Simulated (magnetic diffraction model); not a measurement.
# Which magnetic order? Yb2Be2V

Space group Immm (no. 71), a = 4.1390 Å, b = 5.2980 Å, c = 8.3920 Å.

```
site  atom    x       y       z
  4j    Yb    0     1/2  0.7932
  2a     V    0       0       0
  4h    Be  1/2  0.7336       0
```

The compound is invented for this exercise: a known structure type with other elements, its cell scaled to their sizes and not relaxed.

Only Yb is taken to order (form factors of Yb3+); orders and moment sizes are assumed, and not adapted to the symmetry. Radiation: neutrons of λ = 2.0775 Å, 3° to 90°; isotropic B of 0.47 Å² (Yb), 0.9 Å² (V) and 1.11 Å² (Be). Simulated constant-wavelength pattern: nuclear and magnetic terms add, the magnetic one as |2.695 fm × Σ f S⊥ exp(2πi Q·r) exp(−B s²)|², summed over all Q at one angle with the factor 1/(sin²θ cos θ). For collinear order S is the moment m, which repeats by lattice and centring translations R with the sign exp(−2πi k·R). Free-ion form factors, Sears's scattering lengths of 1992, no absorption; a label names one of the reflections at its angle. The strongest nuclear line in the range is 100, and lines under 0.2 are left out.

Above the ordering temperature:

```csv
2θ (°),index,I
26.81,(0 1 1),20.7
28.67,(0 0 2),4.7
32.50,(1 0 1),15.9
37.14,(1 1 0),83.5
46.17,(0 2 0),4.6
47.58,(1 1 2),96.0
49.66,(0 1 3),23.0
53.26,(1 0 3),88.1
55.26,(0 2 2),97.4
57.60,(1 2 1),60.6
59.35,(0 0 4),22.5
60.26,(2 0 0),49.7
67.13,(2 1 1),7.9
68.06,(2 0 2),2.4
72.13,(1 1 4),10.6
73.10,(1 2 3),1.5
73.89,(0 3 1),0.3
78.33,(0 2 4),0.4
79.13,(2 2 0),4.4
79.51,(1 3 0),37.6
80.96,(0 1 5),28.6
81.75,(2 1 3),21.7
```
(The table stops after 22 lines; 5 more lie at higher angle.)

Below it (cell unchanged):

```
2θ (°)      I
 14.22  146.2
 26.81   20.7
 28.67    4.7
 32.50   15.9
 36.82    7.2
 37.14   83.5
 39.96   45.7
 41.28    9.1
 43.60    7.2
 46.17    4.6
 47.58   96.0
 48.56    2.0
 49.66   23.0
 53.26   88.1
 55.26   97.4
 57.60   60.6
 58.58   12.5
 59.35   22.5
 60.26   49.7
 62.26   12.8
 63.65    3.1
 64.35    8.7
 65.37    2.8
 67.13    7.9
 67.43    9.0
 68.06    2.4
 72.13   10.6
 72.74    4.7
 73.10    1.5
 73.89    0.3
 77.27    4.0
 78.33    0.4
 79.13    4.4
 79.31    0.3
 79.51   37.6
 80.91    9.2
```
(The table stops after 36 lines; 10 more lie at higher angle.)

**Question.** Find the propagation vector, then choose among these models:
A. collinear moments along [010], 3.4 μB on Yb; signs + at (0, 1/2, 0.7932), − at (1/2, 0, 0.7068)
B. collinear moments along [010], 3.4 μB on Yb; signs + at (0, 1/2, 0.7932), + at (1/2, 0, 0.7068)
C. collinear moments along [001], 3.4 μB on Yb; signs + at (0, 1/2, 0.7932), + at (1/2, 0, 0.7068)
D. collinear moments along [001], 3.4 μB on Yb; signs + at (0, 1/2, 0.7932), − at (1/2, 0, 0.7068)

The new lines index as (0 0 1) at 14.22°, (0 1 2) at 36.82°, (1 1 1) at 39.96° and (1 0 2) at 41.28°, that is as H ± k with k = (0 0 1). The indices are whole but break the lattice centring, so the moments reverse under a centring translation, those with k·t a half-integer.

Magnetic intensity, observed (below minus above) and for each model:

| 2θ (°) | index | observed | A | B | C | D |
| --- | --- | --- | --- | --- | --- | --- |
| 14.22 | (0 0 1) | 146.2 | 11.3 | 146.2 | <0.2 | <0.2 |
| 22.61 | (0 1 0) | <0.2 | <0.2 | <0.2 | <0.2 | 61.0 |
| 29.07 | (1 0 0) | <0.2 | 36.2 | <0.2 | <0.2 | 36.2 |
| 36.82 | (0 1 2) | 7.2 | 19.7 | 7.2 | 4.5 | 12.4 |
| 39.96 | (1 1 1) | 45.7 | 3.5 | 45.7 | 59.2 | 4.6 |
| 41.28 | (1 0 2) | 9.1 | 25.1 | 9.1 | 4.6 | 12.7 |
| 48.56 | (0 2 1) | 2.0 | <0.2 | 2.0 | 20.2 | 1.6 |
| 55.49 | (1 2 0) | <0.2 | 5.2 | <0.2 | <0.2 | 17.8 |

Model B matches.

The absence at (0 1 0) is telling: the sublattices cancel there.

The structure used: k = (0 0 1), collinear moments along [010], 3.4 μB on Yb; signs + at (0, 1/2, 0.7932), + at (1/2, 0, 0.7068).

[Logs are printed without paths, hosts, clocks, repeated set-up lines and the standing remarks that a program may print on its own settings, such as how far it seeks lower states.]
